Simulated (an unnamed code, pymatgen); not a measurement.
**An unknown phase: cell and symmetry from its lines**

The list is the powder pattern of one crystalline phase, taken with Cu Kα (mean) X-rays, λ = 1.54184 Å. Its formula is Ga3B. Its calculated density is 5.72 g/cm³.

Simulated with pymatgen: kinematic powder X-ray diffraction, neutral independent atoms without anomalous dispersion, Lorentz-polarisation factor of an unpolarised beam without monochromator; isotropic B of 0.96 Å² (Ga) and 1.63 Å² (B). Listed are all lines between 0° and 90°.

```tsv
2θ (°)	I
25.004	35.3
35.654	10.8
40.031	100.0
44.042	22.3
51.310	4.7
57.901	6.2
64.045	14.8
66.996	17.8
69.883	9.0
75.510	7.0
80.996	2.9
86.401	2.2
89.088	14.1
```

Q: What are the crystal system, the lattice parameters and the possible space groups?

Take 1/d² = (2 sin θ/λ)² for each line. The values are whole multiples N of one number, 0.039425 Å⁻², so the metric is cubic with N = h² + k² + l².

```
2θ (°)  1/d² (Å⁻²)   N       hkl  a = d√N (Å)
25.004     0.07885   2       110       5.0364
35.654     0.15770   4       200       5.0363
40.031     0.19712   5       210       5.0364
44.042     0.23655   6       211       5.0363
51.310     0.31540   8       220       5.0363
57.901     0.39425  10       310       5.0363
64.045     0.47309  12       222       5.0364
66.996     0.51252  13       320       5.0363
69.883     0.55195  14       321       5.0364
75.510     0.63080  16       400       5.0363
80.996     0.70963  18  411, 330       5.0364
86.401     0.78849  20       420       5.0364
89.088     0.82791  21       421       5.0364
```

Cell: a = 5.0364 Å; volume 127.7 Å³.

In the true structure no condition holds for general hkl: the lattice is primitive. Further conditions: hhl: l=2n (conditions on zones mark glide planes, those on rows screw axes). Absences alone leave P-43n and Pm-3n; intensities must choose among them.

Z = ρV/(1.6605 M) = 5.72 × 127.7/(1.6605 × 219.98) = 2.00, so Z = 2.

Structure used (Ga₃B, Pm-3n (no. 223)):

| site | atom | x | y | z |
| --- | --- | --- | --- | --- |
| 6c | Ga | 1/2 | 1/4 | 0 |
| 2a | B | 1/2 | 1/2 | 1/2 |

The structure is made up (other elements in a known structure type) and was relaxed with DFT (PBE) in that symmetry; it need not be stable.

What the underlying runs cost (Ga3B), all on 4 threads of Arm Neoverse V1, shared host:

| program | run | level | atoms | k-mesh | cutoff | wall time |
| --- | --- | --- | --- | --- | --- | --- |
| pymatgen | X-ray powder pattern | – | – | – | – | 1.6 s |
| unnamed code | cell relaxation | PBE | 8 | 6×6×6 | 420 eV | 9.4 s |

[Logs are printed without paths, hosts, clocks, repeated set-up lines and the standing remarks that a program may print on its own settings, such as how far it seeks lower states.]

[A formula made up here can match a known compound.]
